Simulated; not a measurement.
# In2Te2 monolayer in a perpendicular field

What dipole does a perpendicular field induce in the In2Te2 monolayer, and does the gap follow? A positive field points along +c.

Main program and level: unnamed code; plane-wave DFT, PBE-D3(BJ), built-in PAW.

Most raw output is cut from this account.

## Step 1: Starting point

The cell holds 4 atoms: 2 Te and 2 In. Cell: a = 4.415 Å, b = 4.415 Å, c = 41.599 Å, α = 90.0°, β = 90.0°, γ = 120.0°. Vacuum lies along c.

## Step 2: Relaxing the slab

The starting cell is a guess, so the in-plane lattice and the atoms are relaxed first, with the slab cut off from its images along the normal.

Contents of input.yaml:

```yaml
crystal:
  lattice:
    - [4.4148, 0.0, 0.0]
    - [-2.2074, 3.8233289526, 0.0]
    - [0.0, 0.0, 41.5993335024]
  atoms:
    - { symbol: Te, position: [0.3333333333, 0.6666666667, 0.4363050672] }
    - { symbol: In, position: [0.0, 0.0, 0.4658648377] }
    - { symbol: In, position: [0.0, 0.0, 0.5341351623] }
    - { symbol: Te, position: [0.3333333333, 0.6666666667, 0.5636949328] }
  periodic: [true, true, false]
kpoints:
  mp_grid: { grid: [12, 12, 1] }
hamiltonian:
  xc: pbe
  dispersion: d3bj
scf:
  occupations: { method: fermi_dirac, width: 0.05 }
  convergence: { dr2_threshold: 1.0e-09 }
relax:
  f_tol: 0.004
  max_steps: 90
  cell: {}
output:
  write_potential: true
  write_density: true
  volumetric_format: npy
```

Launch:

```
$ dft run input.yaml --threads 2 --pin off --max-ram 3072MiB --backend cpu --events-out ev --progress --plain --runs-dir out
```

The job ended after 3 min (2 threads of Arm Neoverse V1, shared host; peak memory 0.95 GiB; 6 min of CPU time).

Step by step:

| step | energy less that of the first step (eV) | largest force component (eV/Å) | volume (Å³) |
| --- | --- | --- | --- |
| 1 | 0.0000 | 0.7631 | 702.16 |
| 2 | 0.0129 | 1.1835 | 690.11 |
| 3 | -0.0874 | 0.0796 | 693.70 |
| 4 | -0.1017 | 0.0567 | 680.75 |
| 5 | -0.1059 | 0.0370 | 671.84 |
| 6 | -0.1063 | 0.0006 | 670.17 |
| 7* | -0.1051 | 0.0005 | 670.17 |

Relaxation steps marked * repeat the geometry before them on a plane-wave basis chosen anew for their cell, so energy and pressure can jump there. Relaxation step 2 was tried and not accepted.

The run keeps the 12 symmetry operations that it works with, so distortions that break them were not tested.

| cell as run | before | after | change |
| --- | --- | --- | --- |
| a (Å) | 4.415 | 4.313 | -2.3 % |
| b (Å) | 4.415 | 4.313 | -2.3 % |

The atoms that moved most (Å, along periodic axes as changes of fractional coordinates times the final cell, across vacuum about the mean position):

| atom | dx | dy | dz | length |
| --- | --- | --- | --- | --- |
| Te4 | 0.000 | 0.000 | 0.151 | 0.151 |
| Te1 | 0.000 | 0.000 | -0.151 | 0.151 |
| In3 | 0.000 | 0.000 | -0.026 | 0.026 |
| In2 | 0.000 | 0.000 | 0.026 | 0.026 |

Final coordinates:

```xyz
4
Lattice="4.3130 0.0000 0.0000 -2.1565 3.7352 0.0000 0.0000 0.0000 41.5993" Properties=species:S:1:pos:R:3
Te    0.0000    2.4901   17.9994
In    0.0000    0.0000   19.4052
In    0.0000    0.0000   22.1941
Te    0.0000    2.4901   23.5999
```

The lattice constant a goes from 4.415 to 4.313 Å.

## Step 3: Single point, field 0

A sawtooth potential applies the field, turning back in the middle of the vacuum. With the dipole correction the typed value is the field outside the slab. The induced dipole is small, so the SCF threshold is tight.

The cell differs from the one that the last finished run ended in (c 41.599 → 23.600 Å).

Contents of input.yaml:

```yaml
crystal:
  lattice:
    - [4.3130481014, 0.0, 0.0]
    - [-2.1565240507, 3.7352092235, 0.0]
    - [0.0, 0.0, 23.6004378742]
  atoms:
    - { symbol: Te, position: [0.3333333333, 0.6666666667, 0.3813488567] }
    - { symbol: In, position: [0.0, 0.0, 0.4409133094] }
    - { symbol: In, position: [0.0, 0.0, 0.5590866906] }
    - { symbol: Te, position: [0.3333333333, 0.6666666667, 0.6186511433] }
kpoints:
  mp_grid: { grid: [12, 12, 1] }
  band_path:
    path: [[0, 0, 0], [0.5, 0, 0], [0.33333333, 0.33333333, 0], [0, 0, 0]]
    npoints: 16
hamiltonian:
  xc: pbe
  dispersion: d3bj
scf:
  occupations: { method: fermi_dirac, width: 0.02585 }
  convergence: { dr2_threshold: 1.0e-10 }
efield:
  axis: 3
  dipole_correction: true
  ramp_position: 0.97
  ramp_width: 0.06
  amplitude: 0
output:
  dos: { projected: true, e_range: [-6, 5] }
  write_potential: true
  write_density: true
  volumetric_format: npy
  elf: true
```

The job ended after 30 s (2 threads; peak memory 0.74 GiB).

Numbers from this step:

- gap on the k-mesh: 1.620 eV
- dipole along the normal: -3.52e-7 e·Å
- gap along the path: 1.616 eV
- smallest direct gap along the path: 1.669 eV
- ionisation energy, upper face: 5.458 eV
- electron affinity, upper face: 3.842 eV
- gap, the smaller of path and mesh: 1.616 eV

Running mean over a fixed 2.5 Å (it still follows the layers) of the planar mean; the ramp of the sawtooth is left out. Table of electron's electrostatic potential energy less the Fermi level by z:

z (Å), electron's electrostatic potential energy less the Fermi level (eV) and a bar from the least value:
```
      3.0       4.62 ##############################
      3.5       4.62 ##############################
      4.0       4.62 ##############################
      4.5       4.62 ##############################
      5.0       4.62 ##############################
      5.5       4.61 ##############################
      6.0       4.57 ##############################
      6.5       4.42 #############################
      7.0       3.80 ###########################
      7.5       2.75 #######################
      8.0       1.90 ####################
      8.5       0.27 ##############
      9.0      -1.77 #######
      9.5      -3.25 #
     10.0      -3.61 
     10.5      -3.37 #
     11.0      -2.26 #####
     11.5      -1.30 ########
     12.0      -1.23 #########
     12.5      -2.00 ######
     13.0      -3.22 #
     13.5      -3.60 
     14.0      -3.40 #
     14.5      -2.14 #####
     15.0      -0.15 #############
     15.5       1.66 ###################
     16.0       2.59 #######################
     16.5       3.59 ##########################
     17.0       4.35 #############################
     17.5       4.55 ##############################
     18.0       4.61 ##############################
     18.5       4.62 ##############################
     19.0       4.62 ##############################
     19.5       4.62 ##############################
     20.0       4.62 ##############################
     20.5       4.62 ##############################
```

The density of states has structure finer than the step of the table below, so its rows give means over 0.25 eV, whole bins alone (the curve runs from -6 to 2.77 eV). Peaks (eV: height): -5.890: 7.72, -3.270: 10.5, -2.360: 8.34, -2.030: 11.1, -1.840: 5.83, -0.840: 10.0, 1.610: 8.61.

Table of density of states by energy, zero at the Fermi level of the run, which the smearing sets inside the gap; means over each step:

| energy (eV) | density of states (states/eV a cell) |
| --- | --- |
| -5.75 | 0.231 |
| -5.50 | 1.51 |
| -5.25 | 1.75 |
| -5.00 | 0.983 |
| -4.75 | 0.753 |
| -4.50 | 0.645 |
| -4.25 | 0.614 |
| -4.00 | 0.733 |
| -3.75 | 0.666 |
| -3.50 | 0.885 |
| -3.25 | 4.60 |
| -3.00 | 1.62 |
| -2.75 | 2.97 |
| -2.50 | 4.13 |
| -2.25 | 5.17 |
| -2.00 | 6.41 |
| -1.75 | 4.20 |
| -1.50 | 3.04 |
| -1.25 | 2.51 |
| -1.00 | 2.03 |
| -0.75 | 1.26 |
| -0.50 | 0 |
| -0.25 | 0 |
| 0.00 | 0 |
| 0.25 | 0 |
| 0.50 | 0 |
| 0.75 | 0.0683 |
| 1.00 | 1.07 |
| 1.25 | 1.79 |
| 1.50 | 5.80 |
| 1.75 | 4.79 |
| 2.00 | 2.02 |
| 2.25 | 0.404 |
| 2.50 | 0.00204 |

Projected DOS per atom over height of the atomic layer and energy from the Fermi level. Layers: Te In In Te from below.

Values in states/eV, 22 rows by 4 columns, each cell a mean:
```
0.02 0.08 0.08 0.02
0.11 0.27 0.27 0.11
0.78 1.11 1.11 0.78
0.90 1.12 1.12 0.90
0.24 0.25 0.25 0.24
0.00 0.00 0.00 0.00
0.00 0.00 0.00 0.00
0.00 0.00 0.00 0.00
0.02 0.01 0.01 0.02
0.80 0.27 0.27 0.80
1.03 0.36 0.36 1.03
1.73 0.69 0.69 1.73
2.40 0.61 0.61 2.40
1.34 0.54 0.54 1.34
0.66 0.35 0.35 0.66
0.86 0.64 0.64 0.86
0.23 0.13 0.13 0.23
0.19 0.13 0.13 0.19
0.19 0.15 0.15 0.19
0.26 0.24 0.24 0.26
0.47 0.53 0.53 0.47
0.28 0.64 0.64 0.28
```
Columns: height of the atomic layer (Å) from 9 to 14.6 (not evenly spaced); rows upwards: energy from the Fermi level (eV) from -5.96 to 2.77.

Electronic bands along the path, in eV, zero at the Fermi level of the run, which the smearing sets inside the gap:

| point | band 26 | band 27 | band 28 | band 29 | band 30 | band 31 | band 32 | band 33 |
| --- | --- | --- | --- | --- | --- | --- | --- | --- |
| Γ | -1.10 | -0.99 | -0.99 | -0.89 | 0.78 | 1.65 | 3.10 | 3.10 |
| halfway | -2.42 | -1.72 | -1.55 | -1.00 | 1.52 | 1.57 | 3.42 | 3.53 |
| M | -2.21 | -2.20 | -1.98 | -1.88 | 0.82 | 1.36 | 2.90 | 2.94 |
| halfway | -2.84 | -2.61 | -2.01 | -1.91 | 1.34 | 1.73 | 2.98 | 3.61 |
| K | -3.39 | -2.44 | -2.13 | -1.93 | 1.48 | 1.59 | 3.08 | 3.63 |
| halfway | -2.35 | -2.30 | -2.04 | -1.05 | 1.83 | 2.11 | 2.84 | 3.72 |
| Γ | -1.10 | -0.99 | -0.99 | -0.89 | 0.78 | 1.65 | 3.10 | 3.10 |

ELF in the ca plane at fractional y = 0.667, with atoms of Te within 0.2 Å of it. It is the smooth field of the valence electrons, not physical close to the nuclei.

Ten even steps from '0' (0.00) to '9' (0.83), each cell a mean:
```
00000000000000001123443222344332233433210000
00000000000000000000122223345432222110000000
00000000000000000112333223344332223332100000
00000000000000124667776432222223356777653100
00000000000001368987667752111123677667887421
00000000000013589974345763100025764336899742
00000000000014699861004663100025652003799852
00000000000014699851003663100025652003799852
00000000000013689974235663100025764235899742
00000000000002468986667752110124676667997521
00000000000000135677776532222223467777764210
```
Columns run along c (16.0 Å, from fractional 0.07 to 0.75 of the cell), rows up along a (4.3 Å). Atoms in or near the plane, at fractional coordinates: Te at (0.38, 0.33), Te at (0.62, 0.33).

Valence density in the ca plane at fractional y = 0.667, with atoms of Te within 0.2 Å of it. It is the smooth field of the valence electrons, not physical close to the nuclei.

Ten steps, logarithmic in the rise over the least value, from '0' (0 e/Å³) to '9' (14 e/Å³), each cell a mean:
```
00000000000000000000111111100011111110000000
00000000000000000000011111100111111000000000
00000000000000000000111111100011111100000000
00000000000000000011121111000001112211000000
00000000000000000123332210000001123332110000
00000000000000001235764210000001235664210000
00000000000000001258986310000001247997320000
00000000000000001358996310000001247997321000
00000000000000001236764210000001235775310000
00000000000000000123332210000001123333210000
00000000000000000011222111000001112221100000
```
Columns run along c (16.0 Å, from fractional 0.07 to 0.75 of the cell), rows up along a (4.3 Å). Atoms in or near the plane, at fractional coordinates: Te at (0.38, 0.33), Te at (0.62, 0.33).

Electrostatic potential energy in the ca plane at fractional y = 0.667, with atoms of Te within 0.2 Å of it. With pseudopotentials it is smooth inside the atoms' cores, unlike the true potential.

Ten even steps from '0' (-17 eV) to '9' (6 eV), each cell a mean:
```
99999999999999998888877666778776667788889999
99999999999999999888876656777765567888889999
99999999999999998888877666778766667788889999
99999999999999998877667777788877776677888999
99999999999999988752114678888887763114688999
99999999999999988602520478888888620440378999
99999999999999987409992278888887506995068899
99999999999999987309992278888887507996068899
99999999999999988503640478888888611660278899
99999999999999988751013678888887752002688999
99999999999999998876666777788877776667888999
```
Columns run along c (16.0 Å, from fractional 0.07 to 0.75 of the cell; values clipped at the 3rd and 97th percentile), rows up along a (4.3 Å). Atoms in or near the plane, at fractional coordinates: Te at (0.38, 0.33), Te at (0.62, 0.33).

The gap is 1.62 eV, with the valence edge 5.46 eV and the conduction edge 3.84 eV under the upper vacuum level. Spin-orbit coupling, left out in this run, matters for the bands of elements this heavy.

## Step 4: Single point, field 0.1 V/Å

Edit input.yaml of step 3 so:

```diff
@@ -26,5 +26,4 @@
   ramp_width: 0.06
-  amplitude: 0
+  amplitude: 0.1
 output:
-  dos: { projected: true, e_range: [-6, 5] }
   write_potential: true
@@ -32,2 +31 @@
   volumetric_format: npy
-  elf: true
```

It took 31 s on 2 threads; peak memory 0.66 GiB; 62 s of CPU time.

The dipole is 0.0704 e·Å, and the gap 1.616 eV.

## Step 5: Single point, field -0.1 V/Å

Edit input.yaml of step 4 so:

```diff
@@ -26,3 +26,3 @@
   ramp_width: 0.06
-  amplitude: 0.1
+  amplitude: -0.1
 output:
```

Wall time 31 s (2 threads); peak memory 0.66 GiB; 62 s of CPU time.

The dipole is -0.0704 e·Å, and the gap 1.616 eV.

## Step 6: Response, atoms held

This step: plane-wave DFT, PBE-D3(BJ), built-in PAW; response to a field along the normal, atoms held.

The dipoles give the slope, and the difference of two potentials shows where the field is screened.

Numbers from this step:

- equivalent conductor thickness p/(ε₀AE): 7.907 Å
- distance between the outer atoms: 5.600 Å

Dipole of the cell against applied field:

| applied field (V/Å) | dipole of the cell (e·Å) |
| --- | --- |
| -0.1000 | -0.0704 |
| 0.0000 | -3.5e-7 |
| 0.1000 | 0.0704 |

Local field over the applied field, running mean. From the potentials at -0.1 and 0.1 V/Å; running mean over 2.5 Å. Local field over applied field against z:

| z (Å) | local field over applied field |
| --- | --- |
| 4.5 | 0.997 |
| 5.0 | 0.992 |
| 5.5 | 0.978 |
| 6.0 | 0.945 |
| 6.5 | 0.873 |
| 7.0 | 0.745 |
| 7.5 | 0.581 |
| 8.0 | 0.404 |
| 8.5 | 0.238 |
| 9.0 | 0.111 |
| 9.5 | 0.0536 |
| 10.0 | 0.0466 |
| 10.5 | 0.0549 |
| 11.0 | 0.0707 |
| 11.5 | 0.0939 |
| 12.0 | 0.0969 |
| 12.5 | 0.0752 |
| 13.0 | 0.0573 |
| 13.5 | 0.0477 |
| 14.0 | 0.0493 |
| 14.5 | 0.0940 |
| 15.0 | 0.208 |
| 15.5 | 0.369 |
| 16.0 | 0.546 |
| 16.5 | 0.715 |
| 17.0 | 0.851 |
| 17.5 | 0.934 |
| 18.0 | 0.974 |
| 18.5 | 0.990 |
| 19.0 | 0.996 |

Electrons, planar mean, per unit field. Table of induced electron density by z:

| z (Å) | induced electron density (e/Å³ per V/Å) |
| --- | --- |
| 4.13 | 5.5e-6 |
| 4.57 | 1.4e-5 |
| 5.02 | 3.7e-5 |
| 5.31 | 6.9e-5 |
| 5.75 | 1.7e-4 |
| 6.20 | 3.9e-4 |
| 6.64 | 8.6e-4 |
| 7.08 | 0.00174 |
| 7.38 | 0.00253 |
| 7.82 | 0.00332 |
| 8.26 | 0.00222 |
| 8.70 | 0.00122 |
| 9.15 | 5.6e-4 |
| 9.59 | 2.3e-4 |
| 9.88 | -9.7e-5 |
| 10.33 | -1.0e-3 |
| 10.77 | -6.3e-4 |
| 11.21 | 5.1e-4 |
| 11.65 | 2.9e-4 |
| 11.95 | -2.9e-4 |
| 12.39 | -5.1e-4 |
| 12.83 | 6.3e-4 |
| 13.28 | 1.0e-3 |
| 13.72 | 9.7e-5 |
| 14.01 | -2.3e-4 |
| 14.46 | -5.6e-4 |
| 14.90 | -0.00122 |
| 15.34 | -0.00222 |
| 15.78 | -0.00332 |
| 16.23 | -0.00253 |
| 16.52 | -0.00174 |
| 16.96 | -8.6e-4 |
| 17.41 | -3.9e-4 |
| 17.85 | -1.7e-4 |
| 18.29 | -6.9e-5 |
| 18.59 | -3.7e-5 |
| 19.03 | -1.4e-5 |
| 19.47 | -5.5e-6 |

The smaller of the gaps on the path and on the k-mesh, counted as 0 under 0.03 eV. The gap stays at 1.62 eV for applied field from -0.1 to 0.1 V/Å.

By hand: between -0.1 and 0.1 V/Å the dipole changes by 0.1408 e·Å, a slope of 0.7040 e·Å²/V. A perfect conductor of thickness t has p = ε₀AEt, so t = 180.95 × 0.7040 / 16.110 = 7.91 Å (e/ε₀ = 180.95 V·Å, A in Å²).

The induced dipole is that of a conductor 7.91 Å thick.

## Step 7: Outcome

```yaml
gap_without_field: 1.62 eV
ionisation_energy_upper_face: 5.46 eV
electron_affinity_upper_face: 3.84 eV
equivalent_conductor_thickness_atoms_held: 7.91 Å
```

In words: The induced dipole equals that of a perfect conductor 7.91 Å thick, while the outer atoms lie 5.60 Å apart; an out-of-plane ε follows only once a thickness t is chosen, by 1 − 1/ε = 7.91 Å / t. The gap stays within 0.01 eV of 1.62 eV over the fields run, up to 0.1 V/Å in size. Semilocal functionals give gaps that are too small, and excitons are not included. Spin-orbit coupling is left out, which matters for the bands of elements this heavy.

[Logs are printed without paths, hosts, clocks, repeated set-up lines and the standing remarks that a program may print on its own settings, such as how far it seeks lower states.]

[Hosts, paths, dates, database ids (printed as entryN), source tags and the programs' standing remarks are cut or masked in the printed files.]

[Maps of the electrostatic potential energy from the program leave out the sawtooth potential of an applied field or a dipole correction, so their vacuum need not be flat; planar profiles and work functions include it.]

[The density of states shown here was stored with 400 of the rows of the run's finer table, so its peaks can read low, often by over a quarter, or be missed, and its means over a window can be off by a tenth or more.]
